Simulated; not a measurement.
# Pt(111) / 2 × (2 Ir(111), 2 Pt(111)) / Pt(111): do interface resistances add?, part 2 of 2

Do coherent reflections add up in Pt(111) / 2 × (2 Ir(111), 2 Pt(111)) / Pt(111)?

unnamed code; plane-wave DFT, PBE, PAW files; ballistic transport by layer matching (Landauer), zero bias.

So far. Step 2 (With 2 films): The lead's potential steps by 2.6 meV from period to period, small in itself. The program estimates the junction's conductance to 5.3 % from the k-mesh, 0.6 % from the leads' distance from neutral and 2.5 % from their steps. Step 3 (With 3 films, bilayers 3): The conductance of the junction is 9.4e14 S/m², 5.2 % under the 9.9e14 S/m² of the last finished run, within the error estimates, leads' steps apart, of 5.3 and 4.8 %.

## (4) With 4 films, bilayers 4

The stack now holds 4 films; the k-mesh follows the cell, and the energies span -0.27 to 0.27 eV.

System of this step: Pt(111) / 4 × (2 Ir(111), 2 Pt(111)) / Pt(111). The cell holds 22 atoms: 14 Pt and 8 Ir. Its edges and angles: a = 2.773 Å, b = 2.773 Å, c = 48.722 Å, α = 91.6°, β = 88.4°, γ = 120.0°. It derives from Pt and Ir. Regions: lead, 8 atoms (8 Pt); films, 14 atoms (8 Ir and 6 Pt). The structure is stacked along c, and the current runs across the ab planes.

The input, input.yaml:

```yaml
crystal:
  lattice:
    - [2.7731313745, 0.0, 0.0]
    - [-1.3865656872, 2.4016022183, 0.0]
    - [1.3865656872, -0.8005340728, 48.6956037929]
  atoms:
    - { symbol: Pt, position: [0.9922503193, 0.0077496807, 0.0232490421] }
    - { symbol: Pt, position: [0.3100842912, 0.6899157088, 0.0697471263] }
    - { symbol: Pt, position: [0.6279182632, 0.3720817368, 0.1162452105] }
    - { symbol: Pt, position: [0.9457522351, 0.0542477649, 0.1627432947] }
    - { symbol: Ir, position: [0.2640644956, 0.7359355044, 0.2078065131] }
    - { symbol: Ir, position: [0.5828550447, 0.4171449553, 0.2514348658] }
    - { symbol: Pt, position: [0.9011673053, 0.0988326947, 0.2964980842] }
    - { symbol: Pt, position: [0.2190012772, 0.7809987228, 0.3429961684] }
    - { symbol: Ir, position: [0.5373135377, 0.4626864623, 0.3880593868] }
    - { symbol: Ir, position: [0.8561040868, 0.1438959132, 0.4316877395] }
    - { symbol: Pt, position: [0.1744163474, 0.8255836526, 0.4767509579] }
    - { symbol: Pt, position: [0.4922503193, 0.5077496807, 0.5232490421] }
    - { symbol: Ir, position: [0.8105625798, 0.1894374202, 0.5683122605] }
    - { symbol: Ir, position: [0.1293531289, 0.8706468711, 0.6119406132] }
    - { symbol: Pt, position: [0.4476653895, 0.5523346105, 0.6570038316] }
    - { symbol: Pt, position: [0.7654993614, 0.2345006386, 0.7035019158] }
    - { symbol: Ir, position: [0.0838116219, 0.9161883781, 0.7485651342] }
    - { symbol: Ir, position: [0.402602171, 0.597397829, 0.7921934869] }
    - { symbol: Pt, position: [0.7209144316, 0.2790855684, 0.8372567053] }
    - { symbol: Pt, position: [0.0387484035, 0.9612515965, 0.8837547895] }
    - { symbol: Pt, position: [0.3565823754, 0.6434176246, 0.9302528737] }
    - { symbol: Pt, position: [0.6744163474, 0.3255836526, 0.9767509579] }
kpoints:
  mp_grid: { grid: [15, 15, 1] }
hamiltonian:
  xc: pbe
scf:
  occupations: { method: fermi_dirac, width: 0.1 }
output:
  transmission:
    leads: [[0, 1]]
    kmesh: [30, 30]
    e_range: [-0.27, 0.27]
    de: 0.036
  write_potential: true
  write_density: true
  volumetric_format: npy
```

On the command line:

```console
$ dft run input.yaml --threads 4 --pin off --max-ram 8192MiB --backend cpu --events-out ev --progress --plain --runs-dir out
```

Numbers of over 12 decimals in the logs are rounded to 6 here.

Log:

```text
[...]
Crystal: 22 atoms, lattice volume = 324.311 Å³
Basis set: ecut = 420 eV, 6397 PW (Γ)
Bands: 233, of which v1, the nominal top of the filled ones, is band 194 counted from 1 (193 counted from 0)
Symmetry: 4 space group operations
k-points: 64 of 225
[...]
--- Transmission ---
  basis      : 61 plane waves across, 91 finite elements along
  points     : 241, standing for a mesh of 30 x 30
[...]
filled         : 12.6 meV over the level at which it is neutral
    channels       : 1.678889e0 a spin
[...]
slowest decay  : 0.0182 /Å at (0.3667, 0.2667)
  junction   : crystal 0 to crystal 0, 0.70 to 47.13 Å
    transmission   : 8.225263e-1 a spin
[...]
resistance     : 5.8156e-4 Ω µm² beyond half of each lead's own
[key lines of the parts left out:]
SCF converged after 9 iterations
Free energy (F): -270804.325344 eV
Fermi energy:    24.299455 eV
```

Wall time 7.1 min (4 threads of Arm Neoverse V2, shared host); peak memory 3.7 GiB; 23 min of CPU time.

Numbers from this step:

| Property | Result |
| --- | --- |
| free energy | -270804.3253 eV |
| energy at zero smearing | -270803.8401 eV |
| Fermi energy | 24.30 eV |
| step of the lead's potential | 2.6 meV |
| lead conductance per cell | 1.735 G₀ |
| conductance of the junction | 9.29e14 S/m² |
| junction conductance per cell | 0.7981 G₀ |
| estimated errors of the junction's conductance | 0.4, 1, 6.3, 4.8, 0.3 % (energy step, band edges, k-mesh, leads' steps, distance from neutral) |
| area resistance that the stack adds (contact term taken off, spin by spin) | 0.5816 fΩ m² |

Per spin. The transmission, zone mean by energy, zero at the Fermi level:

| energy (eV) | transmission, zone mean |
| --- | --- |
| -0.270 | 0.836 |
| -0.234 | 0.903 |
| -0.198 | 0.937 |
| -0.162 | 0.938 |
| -0.126 | 0.921 |
| -0.090 | 0.852 |
| -0.054 | 0.770 |
| -0.018 | 0.791 |
| 0.018 | 0.823 |
| 0.054 | 0.767 |
| 0.090 | 0.741 |
| 0.126 | 0.717 |
| 0.162 | 0.710 |
| 0.198 | 0.727 |
| 0.234 | 0.627 |
| 0.270 | 0.650 |

The conductance of the junction is 9.3e14 S/m², 0.99 % under the 9.4e14 S/m² of the last finished run, within the error estimates, leads' steps apart, of 4.8 and 6.3 %.

## (5) With 5 films, bilayers 5

The stack now holds 5 films; the k-mesh follows the cell, and the energies span -0.27 to 0.27 eV.

System of this step: Pt(111) / 5 × (2 Ir(111), 2 Pt(111)) / Pt(111). The cell holds 26 atoms: 16 Pt and 10 Ir. Cell: a = 2.773 Å, b = 2.773 Å, c = 57.495 Å, α = 88.6°, β = 91.4°, γ = 120.0°. It derives from Pt and Ir. Regions: lead, 8 atoms (8 Pt); films, 18 atoms (10 Ir and 8 Pt). The structure is stacked along c, and the current runs across the ab planes.

The input, input.yaml:

```yaml
crystal:
  lattice:
    - [2.7731313745, 0.0, 0.0]
    - [-1.3865656872, 2.4016022183, 0.0]
    - [-1.3865656872, 0.8005340728, 57.4731263125]
  atoms:
    - { symbol: Pt, position: [0.0065661189, 0.9934338811, 0.0196983567] }
    - { symbol: Pt, position: [0.35303169, 0.64696831, 0.0590950701] }
    - { symbol: Pt, position: [0.6994972612, 0.3005027388, 0.0984917835] }
    - { symbol: Pt, position: [0.0459628323, 0.9540371677, 0.1378884969] }
    - { symbol: Ir, position: [0.392023161, 0.607976839, 0.1760694829] }
    - { symbol: Ir, position: [0.7376782471, 0.2623217529, 0.2130347414] }
    - { symbol: Pt, position: [0.0837385758, 0.9162614242, 0.2512157274] }
    - { symbol: Pt, position: [0.4302041469, 0.5697958531, 0.2906124408] }
    - { symbol: Ir, position: [0.7762644756, 0.2237355244, 0.3287934268] }
    - { symbol: Ir, position: [0.1219195618, 0.8780804382, 0.3657586854] }
    - { symbol: Pt, position: [0.4679798904, 0.5320201096, 0.4039396713] }
    - { symbol: Pt, position: [0.8144454616, 0.1855545384, 0.4433363847] }
    - { symbol: Ir, position: [0.1605057902, 0.8394942098, 0.4815173707] }
    - { symbol: Ir, position: [0.5061608764, 0.4938391236, 0.5184826293] }
    - { symbol: Pt, position: [0.8522212051, 0.1477787949, 0.5566636153] }
    - { symbol: Pt, position: [0.1986867762, 0.8013132238, 0.5960603287] }
    - { symbol: Ir, position: [0.5447471049, 0.4552528951, 0.6342413146] }
    - { symbol: Ir, position: [0.8904021911, 0.1095978089, 0.6712065732] }
    - { symbol: Pt, position: [0.2364625197, 0.7635374803, 0.7093875592] }
    - { symbol: Pt, position: [0.5829280909, 0.4170719091, 0.7487842726] }
    - { symbol: Ir, position: [0.9289884195, 0.0710115805, 0.7869652586] }
    - { symbol: Ir, position: [0.2746435057, 0.7253564943, 0.8239305171] }
    - { symbol: Pt, position: [0.6207038344, 0.3792961656, 0.8621115031] }
    - { symbol: Pt, position: [0.9671694055, 0.0328305945, 0.9015082165] }
    - { symbol: Pt, position: [0.3136349766, 0.6863650234, 0.9409049299] }
    - { symbol: Pt, position: [0.6601005478, 0.3398994522, 0.9803016433] }
kpoints:
  mp_grid: { grid: [15, 15, 1] }
hamiltonian:
  xc: pbe
scf:
  occupations: { method: fermi_dirac, width: 0.1 }
output:
  transmission:
    leads: [[0, 1]]
    kmesh: [30, 30]
    e_range: [-0.27, 0.27]
    de: 0.036
  write_potential: true
  write_density: true
  volumetric_format: npy
```

Log:

```text
[...]
Crystal: 26 atoms, lattice volume = 382.769 Å³
Basis set: ecut = 420 eV, 7519 PW (Γ)
Bands: 275, of which v1, the nominal top of the filled ones, is band 229 counted from 1 (228 counted from 0)
Symmetry: 4 space group operations
k-points: 64 of 225
[...]
--- Transmission ---
  basis      : 61 plane waves across, 104 finite elements along
  points     : 241, standing for a mesh of 30 x 30
[...]
filled         : 12.7 meV over the level at which it is neutral
    channels       : 1.678889e0 a spin
[...]
slowest decay  : 0.0185 /Å at (0.3667, 0.3667)
  junction   : crystal 0 to crystal 0, 0.70 to 55.91 Å
    transmission   : 7.900677e-1 a spin
[...]
resistance     : 6.0482e-4 Ω µm² beyond half of each lead's own
[key lines of the parts left out:]
SCF converged after 10 iterations
Free energy (F): -319720.858854 eV
Fermi energy:    24.351133 eV
```

Elapsed: 11 min, on 4 threads; peak memory 5 GiB.

This step gave:

| Quantity | Value |
| --- | --- |
| free energy | -319720.8589 eV |
| energy at zero smearing | -319720.2888 eV |
| Fermi energy | 24.35 eV |
| conductance of the junction | 9.09e14 S/m² |
| junction conductance per cell | 0.7812 G₀ |
| estimated errors of the junction's conductance | 0.2, 1.3, 6.4, 3.6, 0.1 % (energy step, band edges, k-mesh, leads' steps, distance from neutral) |
| area resistance that the stack adds (contact term taken off, spin by spin) | 0.6048 fΩ m² |

Per spin. Transmission, zone mean against energy, zero at the Fermi level:

| energy (eV) | transmission, zone mean |
| --- | --- |
| -0.270 | 0.816 |
| -0.234 | 0.891 |
| -0.198 | 0.922 |
| -0.162 | 0.936 |
| -0.126 | 0.900 |
| -0.090 | 0.833 |
| -0.054 | 0.760 |
| -0.018 | 0.766 |
| 0.018 | 0.790 |
| 0.054 | 0.788 |
| 0.090 | 0.778 |
| 0.126 | 0.711 |
| 0.162 | 0.666 |
| 0.198 | 0.663 |
| 0.234 | 0.677 |
| 0.270 | 0.631 |

The conductance of the junction is 9.1e14 S/m², 2.1 % under the 9.3e14 S/m² of the last finished run, within the error estimates, leads' steps apart, of 6.3 and 6.4 %.

## (6) The ladder

Times are for 4 threads of Arm Neoverse V2, shared host. The series side by side:

| no. | bilayers | area resistance that the stack adds (contact term taken off, spin by spin) (fΩ m²) | conductance of the junction (S/m²) | time | memory (GiB) |
| --- | --- | --- | --- | --- | --- |
| 1 | 2 | 0.5156 | 9.89e14 | 7.3 min | 1.7 |
| 2 | 3 | 0.5706 | 9.38e14 | 2.4 min | 1.7 |
| 3 | 4 | 0.5816 | 9.29e14 | 7.1 min | 3.7 |
| 4 | 5 | 0.6048 | 9.09e14 | 11 min | 5.0 |

## (7) With 3 films

A repeat with a deliberate mistake in the input, to see how the program answers it.

This step: plane-wave DFT, PBE, PAW files; ballistic transport by layer matching (Landauer), zero bias; changed: output.transmission.bias = [0.5], scf.max_iter = 80.

System of this step: Pt(111) / 3 × (2 Ir(111), 2 Pt(111)) / Pt(111). The cell holds 18 atoms: 12 Pt and 6 Ir. Its edges and angles: a = 2.773 Å, b = 2.773 Å, c = 39.918 Å, α = 90.0°, β = 90.0°, γ = 120.0°. It derives from Pt and Ir. Regions: lead, 8 atoms (8 Pt); films, 10 atoms (6 Ir and 4 Pt). The structure is stacked along c, and the current runs across the ab planes.

The input, input.yaml:

```yaml
crystal:
  lattice:
    - [2.7731313745, 0.0, 0.0]
    - [-1.3865656872, 2.4016022183, 0.0]
    - [0.0, 0.0, 39.9180812732]
  atoms:
    - { symbol: Pt, position: [0.0, 0.0, 0.0283612365] }
    - { symbol: Pt, position: [0.3333333333, 0.6666666667, 0.0850837094] }
    - { symbol: Pt, position: [0.6666666667, 0.3333333333, 0.1418061824] }
    - { symbol: Pt, position: [0.0, 0.0, 0.1985286554] }
    - { symbol: Ir, position: [0.3333333333, 0.6666666667, 0.2535007522] }
    - { symbol: Ir, position: [0.6666666667, 0.3333333333, 0.306722473] }
    - { symbol: Pt, position: [0.0, 0.0, 0.3616945698] }
    - { symbol: Pt, position: [0.3333333333, 0.6666666667, 0.4184170428] }
    - { symbol: Ir, position: [0.6666666667, 0.3333333333, 0.4733891396] }
    - { symbol: Ir, position: [0.0, 0.0, 0.5266108604] }
    - { symbol: Pt, position: [0.3333333333, 0.6666666667, 0.5815829572] }
    - { symbol: Pt, position: [0.6666666667, 0.3333333333, 0.6383054302] }
    - { symbol: Ir, position: [0.0, 0.0, 0.693277527] }
    - { symbol: Ir, position: [0.3333333333, 0.6666666667, 0.7464992478] }
    - { symbol: Pt, position: [0.6666666667, 0.3333333333, 0.8014713446] }
    - { symbol: Pt, position: [0.0, 0.0, 0.8581938176] }
    - { symbol: Pt, position: [0.3333333333, 0.6666666667, 0.9149162906] }
    - { symbol: Pt, position: [0.6666666667, 0.3333333333, 0.9716387635] }
kpoints:
  mp_grid: { grid: [15, 15, 1] }
hamiltonian:
  xc: pbe
scf:
  occupations: { method: fermi_dirac, width: 0.1 }
  max_iter: 80
output:
  transmission:
    leads: [[0, 1]]
    kmesh: [30, 30]
    e_range: [-0.27, 0.27]
    de: 0.036
    bias: [0.5]
  write_potential: true
  write_density: true
  volumetric_format: npy
```

Log:

```text
Error: YAML parse error: error: line 38 column 5: unknown field `bias`, expected one of leads, temperature, e_range, de, kmesh, mesh_tolerance, kpoints, reduced_basis
  --> <input>:38:5
   |
36 |     e_range: [-0.27, 0.27]
37 |     de: 0.036
38 |     bias: [0.5]
   |     ^ unknown field `bias`, expected one of leads, temperature, e_range, de, kmesh, mesh_tolerance, kpoints, reduced_basis
39 |   write_potential: true
40 |   write_density: true
   |
```

Run time: 0.02 s. Hardware: 4 threads; peak memory 0.022 GiB.

The program refused the input before any cycle.

The program's message: “Error: YAML parse error: error: line 38 column 5: unknown field `bias`, expected one of leads, temperature, e_range, de, kmesh, mesh_tolerance, kpoints, reduced_basis”

The change that led to it: output.transmission.bias = [0.5].

## (8) Outcome

| Property | Result |
| --- | --- |
| area resistance, 2 films | 0.516 fΩ m² |
| area resistance, 3 films | 0.571 fΩ m² |
| area resistance, 4 films | 0.582 fΩ m² |
| area resistance, 5 films | 0.605 fΩ m² |

What this shows: The stack adds 0.52 fΩ m² with 2 films and 0.60 fΩ m² with 5. From 3 films on no step exceeds the two runs' error estimates together, so further interfaces add little that these runs resolve. Atoms sit on ideal sites and aren't relaxed. Spin-orbit coupling is left out, which matters for Ir and Pt. Ir(111) is stretched by 2.1 % in plane to fit Pt(111), at its own atomic volume.

[Logs are printed without paths, hosts, clocks, repeated set-up lines and the standing remarks that a program may print on its own settings, such as how far it seeks lower states.]

[Hosts, paths, dates, database ids (printed as entryN), source tags and the programs' standing remarks are cut or masked in the printed files.]
